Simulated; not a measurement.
# From PBE to G0W0: ZrSeS (1T monolayer (Janus)), part 2 of 2

Wanted: the fundamental gap of ZrSeS (1T monolayer (Janus)) with a many-body correction, and what it costs.

PBE, then G0W0 on it, plane waves, PAW. Known limits of the many-body steps: not at the basis limit; coarse mesh for a sheet; no spin-orbit coupling.

So far. Step 2 (Bands along the symmetry lines): The gap is indirect, with the least direct gap 0.51 eV higher.

### 3. One-shot GW

Now the one-shot GW correction: screening in the RPA, then the self-energy of the levels asked for. This step takes PAW set soft_1 files.

This step: G0W0 on PBE, plane waves, PAW; PAW set soft_1.

File input.yaml:

```yaml
crystal:
  lattice:
    - [3.7477856942, 0.0, 0.0]
    - [-1.8738928471, 3.2456776191, 0.0]
    - [0.0, 0.0, 29.2]
  atoms:
    - { symbol: Zr, position: [0.0, 0.0, 0.504270718] }
    - { symbol: S, position: [0.3333333333, 0.6666666667, 0.551681759] }
    - { symbol: Se, position: [0.6666666667, 0.3333333333, 0.448318241] }
  periodic: [true, true, false]
kpoints:
  mp_grid: { grid: [6, 6, 1] }
hamiltonian:
  xc: pbe
  pseudopotentials: { kind: paw, paw: { folder: soft_1 } }
scf:
  occupations: { method: fixed }
  convergence: { dr2_threshold: 1.0e-10 }
gw:
  n_empty_bands: 688
  ecut_chi: 90.0
  qp_bands: [v2, c2]
  qp_kpoints: band_edges
  screening: { model: contour_deformation }
```

Run with:

```sh
> dft run input.yaml --threads 4 --pin off --max-ram 17510MiB --backend cpu --events-out ev --progress --plain --runs-dir out
```

Numbers of over 12 decimals in the logs are rounded to 6 here.

The program printed:

```text
[...]
Crystal: 3 atoms, lattice volume = 355.192 Å³
Basis set: ecut = 420 eV, 6973 PW (Γ)
Bands: 21, of which v1, the nominal top of the filled ones, is band 17 counted from 1 (16 counted from 0)
Symmetry: 6 space group operations
[...]
k-points: 7 of 36 (time reversal used)
[...]
SCF iter   1: F=—  HF=-10560.060001 eV  |F-HF|=—  |Δ(HF+E_count)|=         —  Δρ=2.04e-2  dr2=2.41e0  ethr=3.10e-3  ⟨swp⟩=7.0  Hψ=823  notcnv=0  defer=13
[...]
SCF iter  13: F=-10559.380080 eV  HF=-10559.380080 eV  |F-HF|=6.55e-11  |Δ(HF+E_count)|=  2.18e-10  Δρ=1.18e-7  dr2=7.66e-11  ethr=1.00e-12  ⟨swp⟩=10.6  Hψ=877  notcnv=0
SCF 1 converged in 13 iterations: F = -10559.380080 eV  dr2 = 7.66e-11
[...]
NSCF: frozen V_eff on 7 k-points
G₀W₀ screening: q 1/7
[... further progress lines ...]
SCF converged after 13 iterations
Free energy (F): -10559.380080 eV
[...]
Internal energy: -10559.380080 eV  (E = F + TS)
E sigma→0 (E₀):  -10559.380080 eV
Fermi energy:    -5.878483 eV
[...]
--- Band table (eV; the first three rows and the last of 7) ---
  k-point 0: bands = [... 13 lower, -8.7207, -6.9662, -5.8785, -5.8785, -4.6225, -4.6225, -3.8056, -1.1455]
  k-point 1: bands = [... 13 lower, -8.6011, -7.3964, -6.5519, -6.4863, -4.6144, -3.8893, -3.4081, -1.9623]
  k-point 2: bands = [... 13 lower, -8.5029, -8.4834, -6.9307, -6.8858, -4.9729, -3.2601, -2.9948, -1.3138]
  k-point 6: bands = [... 13 lower, -9.1498, -8.0212, -7.8175, -7.7504, -3.9255, -3.3941, -3.1123, -1.3284]
--- G₀W₀: contour deformation, 7 samples at zero and on the imaginary axis and 2 off it, 36 q-points, 688 empty bands' worth ---
  eigenvalues of the whole cell's RPA ε∞ on this k-mesh (on a slab, of 1 + 4πα/V) = 1.1625, 4.3896, 4.3896; static W/v taken at q = 0 is 0.446325
  bands read: the sum over 705 bands ends inside a degenerate multiplet in 1 slot, whose members it reads at an even weight; the widest, k=0: bands 705 to 706 (counted from 1) at 1/2 each
  gw.qp_kpoints: band_edges: 5 of 7 stored k-points solved, in 1 pass; an edge of the gap read off the rows below is read off those points alone
    valence top: of the k-points left out ik 4 came nearest to being solved in a further pass, in band 17 (counted from 1, as in the quasiparticle table): it holds the edge there only if its correction is more favourable than any solved in that band by at least 0.721 eV; those differ by 0.137 eV
    conduction bottom: of the k-points left out ik 5 came nearest to being solved in a further pass, in band 18 (counted from 1, as in the quasiparticle table): it holds the edge there only if its correction is more favourable than any solved in that band by at least 0.723 eV; those differ by 0.109 eV
    ik  band        ε_KS         Σx   Σc(E_QP)       V_xc       Z   E_QP_lin       E_QP  E_QP is
     0    16     -5.8785   -17.5682     1.4034   -15.6976  0.6963    -6.3586    -6.3456  root
     0    17     -5.8785   -17.5682     1.4034   -15.6976  0.6963    -6.3586    -6.3456  root
     0    18     -4.6225   -10.4340    -4.8406   -15.8887  0.6871    -3.9811    -4.0084  root
     0    19     -4.6225   -10.4340    -4.8406   -15.8887  0.6871    -3.9811    -4.0084  root
     1    16     -6.5519   -17.0394     1.9179   -14.5795  0.6827    -7.1144    -7.0938  root
     1    17     -6.4863   -16.9685     1.2487   -15.2828  0.6889    -6.9353    -6.9233  root
     1    18     -4.6144   -10.2472    -4.5891   -15.3961  0.6882    -4.0328    -4.0546  root
     1    19     -3.8893   -10.9638    -4.8999   -16.4309  0.6683    -3.2986    -3.3220  root
     2    16     -6.9307   -17.2845     2.0691   -14.6828  0.6737    -7.4851    -7.4633  root
     2    17     -6.8858   -17.2836     1.7128   -15.0694  0.6821    -7.4050    -7.3872  root
     2    18     -4.9729    -9.9246    -4.2878   -14.7290  0.6932    -4.4394    -4.4564  root
     2    19     -3.2601   -10.8339    -5.6635   -17.1257  0.6528    -2.6028    -2.6318  root
     3    16     -7.2950   -17.1977     2.2510   -14.3821  0.6656    -7.8856    -7.8595  root
     3    17     -6.8892   -17.5442     1.9374   -15.0681  0.6825    -7.4488    -7.4279  root
     3    18     -5.1278   -10.0641    -4.1327   -14.7024  0.6941    -4.6063    -4.6223  root
     3    19     -3.0739   -10.9967    -6.0505   -17.7312  0.6513    -2.3498    -2.3899  root
     6    16     -7.8175   -17.4679     2.2778   -14.7131  0.6451    -8.3160    -8.2946  root
     6    17     -7.7504   -17.3695     2.5709   -14.2248  0.6576    -8.3509    -8.3242  root
     6    18     -3.9255    -9.9378    -5.3979   -15.9409  0.6745    -3.2908    -3.3202  root
     6    19     -3.3941   -10.7285    -5.2705   -16.5864  0.6576    -2.7805    -2.8066  root
```

Elapsed: 11 min, on 4 threads of Arm Neoverse V1, shared host; peak memory 8.4 GiB; 44 min of CPU time.

Numbers from this step:

```yaml
bands_summed: 705
plane_waves_in_the_screening_matrix: 651
q_points_in_the_mesh: 36
g0w0_gap_on_the_mesh: 1.723 eV
k_of_the_valence_top: 0, 0, 0
k_of_the_conduction_bottom: 0, -0.5, 0
starting_gap_on_the_mesh: 0.7507 eV
z_at_the_valence_top: 0.6963
z_at_the_conduction_bottom: 0.6941
least_direct_g0w0_gap_on_the_computed_points: 2.337 eV
```

The gap on the mesh goes from 0.75 eV to 1.72 eV, a correction of +0.97 eV. Between the two edge states, bare exchange in place of the xc potential would open the gap by 6.51 eV, and correlation takes back 5.54 eV.

Limits: finite bands, cutoff and mesh; coarse mesh for a sheet; no spin-orbit coupling. v1 is the top filled band, c1 the lowest empty one. The levels before and after the correction (eV, zero at the valence-band top of each column):

|  | conduction bottom | valence top |
| --- | --- | --- |
| Kohn-Sham | 0.75 | 0.00 |
| G0W0 | 1.72 | 0.00 |

|  | level | occupation | energy (eV) |
| --- | --- | --- | --- |
| Kohn-Sham | Γ v2-v1 | 2 | 0.000 |
| Kohn-Sham | Γ c1-c2 | 0 | 1.256 |
| Kohn-Sham | (0 -0.5 0) v2 | 2 | -1.416 |
| Kohn-Sham | (0 -0.5 0) v1 | 2 | -1.011 |
| Kohn-Sham | (0 -0.5 0) c1 | 0 | 0.751 |
| Kohn-Sham | (0 -0.5 0) c2 | 0 | 2.805 |
| G0W0 | Γ v2-v1 | 2 | 0.000 |
| G0W0 | Γ c1-c2 | 0 | 2.337 |
| G0W0 | (0 -0.5 0) v2 | 2 | -1.514 |
| G0W0 | (0 -0.5 0) v1 | 2 | -1.082 |
| G0W0 | (0 -0.5 0) c1 | 0 | 1.723 |
| G0W0 | (0 -0.5 0) c2 | 0 | 3.956 |

How the two edges are built up, in eV (the quasiparticle level is the starting level plus Σx plus Σc less Vxc):

| run | edge | start | Σx | Σc | Vxc | Z | QP |
| --- | --- | --- | --- | --- | --- | --- | --- |
| G0W0 | valence top | -5.88 | -17.57 | 1.40 | -15.70 | 0.70 | -6.35 |
| G0W0 | conduction bottom | -5.13 | -10.06 | -4.13 | -14.70 | 0.69 | -4.62 |

### 4. Spin-orbit coupling

The many-body steps leave out spin-orbit coupling, so its effect is taken from a two-component run, with twice the bands.

This step: DFT, PBE with spin-orbit coupling, plane waves, PAW; PAW set soft_1.

File input.yaml:

```yaml
crystal:
  lattice:
    - [3.7477856942, 0.0, 0.0]
    - [-1.8738928471, 3.2456776191, 0.0]
    - [0.0, 0.0, 29.2]
  atoms:
    - { symbol: Zr, position: [0.0, 0.0, 0.504270718] }
    - { symbol: S, position: [0.3333333333, 0.6666666667, 0.551681759] }
    - { symbol: Se, position: [0.6666666667, 0.3333333333, 0.448318241] }
  periodic: [true, true, false]
kpoints:
  mp_grid: { grid: [9, 9, 1] }
  band_path:
    path:
      - [0, 0, 0]
      - [0.5, 0, 0]
      - [0.3333333333333, 0.3333333333333, 0]
      - [0, 0, 0]
    npoints: 10
hamiltonian:
  xc: pbe
  pseudopotentials: { kind: paw_fr, paw: { folder: soft_1 } }
scf:
  occupations: { method: fermi_dirac, width: 0.02 }
  n_extra_bands: 10
magnetization:
  noncollinear: true
  spin_orbit: true
output:
  eigenvalues: true
  write_density: true
  write_potential: true
  elf: true
  volumetric_format: npy
```

The program printed:

```text
[...]
non-collinear run that drives no moment, with spin-orbit: no starting moment large enough to seed its density (crystal.atoms[].spin), no starting occupations that ask for one, no magnetisation constraint and no magnetic field, so the semilocal B_xc is pinned to zero
Crystal: 3 atoms, lattice volume = 355.192 Å³
Basis set: ecut = 420 eV, 6973 PW (Γ)
Bands: 44, of which v1, the nominal top of the filled ones, is band 34 counted from 1 (33 counted from 0)
Symmetry: 6 space group operations + 6 with time reversal
[...]
k-points: 12 of 81 (time reversal used)
Projection manifold: j_resolved (fully-relativistic pseudo-atomic orbitals)
[...]
SCF iter   1: F=—  HF=-10561.097071 eV  |F-HF|=—  |Δ(HF+E_count)|=         —  Δρ=2.04e-2  dr2=2.40e0  dr2_m=0.00e0 (ungated)  ethr=3.10e-3  |M|=0.00e0 ∫|m|=0.00e0 μB  |m|>n=0.0e0 m-floor=0.0e0 τ_xc=0.0e0  β_m=0.30  ⟨swp⟩=15.5  Hψ=4006  notcnv=0  defer=2
[...]
SCF iter  11: F=-10560.419390 eV  HF=-10560.419390 eV  |F-HF|=6.24e-9  |Δ(HF+E_count)|=   1.59e-7  Δρ=2.19e-6  dr2=1.29e-8  dr2_m=0.00e0 (ungated)  ethr=2.94e-10  |M|=0.00e0 ∫|m|=0.00e0 μB  |m|>n=0.0e0 m-floor=0.0e0 τ_xc=0.0e0  ⟨swp⟩=18.7  Hψ=2891  notcnv=0
SCF 1 converged in 11 iterations: F = -10560.419390 eV  dr2 = 1.29e-8
[...]
SCF converged after 11 iterations
Magnetization: |M| = 0.0000 μB,  M = (+0.0000, +0.0000, +0.0000) μB
Absolute magnetization: 0.0000 μB (∫|m|)
  site 0: m = (+0.0000, +0.0000, +0.0000) μB, |m| = 0.0000 μB  (R = 1.06 Å)
  site 1: m = (+0.0000, +0.0000, +0.0000) μB, |m| = 0.0000 μB  (R = 1.06 Å)
  site 2: m = (+0.0000, +0.0000, +0.0000) μB, |m| = 0.0000 μB  (R = 1.12 Å)
Free energy (F): -10560.419390 eV
[...]
Internal energy: -10560.419390 eV  (E = F + TS)
E sigma→0 (E₀):  -10560.419390 eV
Fermi energy:    -5.453359 eV
[...]
--- Band table (eV; the first three rows and the last of 12) ---
  k-point 0: bands = [... 30 lower, -5.9839, -5.9839, -5.7696, -5.7696, -4.6168, -4.6168, -4.6116, -4.6116, ... 6 higher]
  k-point 1: bands = [... 30 lower, -6.7214, -6.5040, -6.2233, -6.2005, -4.5401, -4.5345, -4.1970, -4.1964, ... 6 higher]
  k-point 2: bands = [... 30 lower, -6.7727, -6.7038, -6.5240, -6.4865, -4.7330, -4.7218, -3.6134, -3.6085, ... 6 higher]
  k-point 11: bands = [... 30 lower, -7.8917, -7.8062, -7.7400, -7.7002, -3.9200, -3.9130, -3.4234, -3.3491, ... 6 higher]
  ° read free of the cell's end (the report's vacuum.weakly_bound_levels)
```

Wall time 42 s (4 threads); peak memory 1.6 GiB.

This step gave:

```
filled bands                    : 34
gap                             : 0.6490 eV
valence top at                  : Γ
conduction bottom at            : M
least direct gap                : 1.153 eV
cell height                     : 29.20 Å
thickness between outer atoms   : 3.018 Å
ionisation potential (top face) : 5.748 eV
electron affinity (top face)    : 5.099 eV
```

The gap stands −0.10 eV against PBE.

With spin-orbit coupling the PBE gap goes from 0.751 eV to 0.649 eV, a change of −0.102 eV, read at the same corners and edge points and on the mesh. Added to the G0W0 gap, 1.723 eV, it gives 1.622 eV.

### 5. What came out

| Quantity | Value |
| --- | --- |
| PBE gap | 0.75 eV, indirect |
| G0W0 gap on the mesh | 1.72 eV, from k = Γ to k = (0.000, -0.500, 0.000) |
| with the spin-orbit change | 1.62 eV |
| GW settings | 6×6×1 mesh, 688 empty bands, screening to 90 eV, PAW set soft_1 files |
| known limits | not at the basis limit; coarse mesh for a sheet |

**Reading.** The correction moves the gap on the mesh from 0.75 eV to 1.72 eV (+0.97 eV): the valence edge shifts by −0.47 eV and the conduction edge by +0.51 eV on the run's own scale; in a sheet such absolute shifts are far from their band limit. Z is 0.70 and 0.69 at the edges. The GW step took 11 min, about 131 times the 5.2 s of the PBE step. Bands and cutoff are finite, so the gap is not at the basis limit. The miss can reach some tenths of an eV and take either sign; the mesh is an error of its own. The mesh in the plane is coarse for a sheet; gap and any exciton binding can still move on denser ones.

[Paths, hosts, dates, memory and timing lines, banners, echoed tables and standing remarks are left out of the program output.]

[Logs are printed without paths, hosts, clocks, repeated set-up lines and the standing remarks that a program may print on its own settings, such as how far it seeks lower states.]

[Runs of the session that timed out or met a known fault of the program may be left out.]

[Cells called generated may have been cut or substituted from an entry of the Crystallography Open Database or the Materials Project.]

[Hosts, paths, dates, database ids (printed as entryN), source tags and the programs' standing remarks are cut or masked in the printed files.]
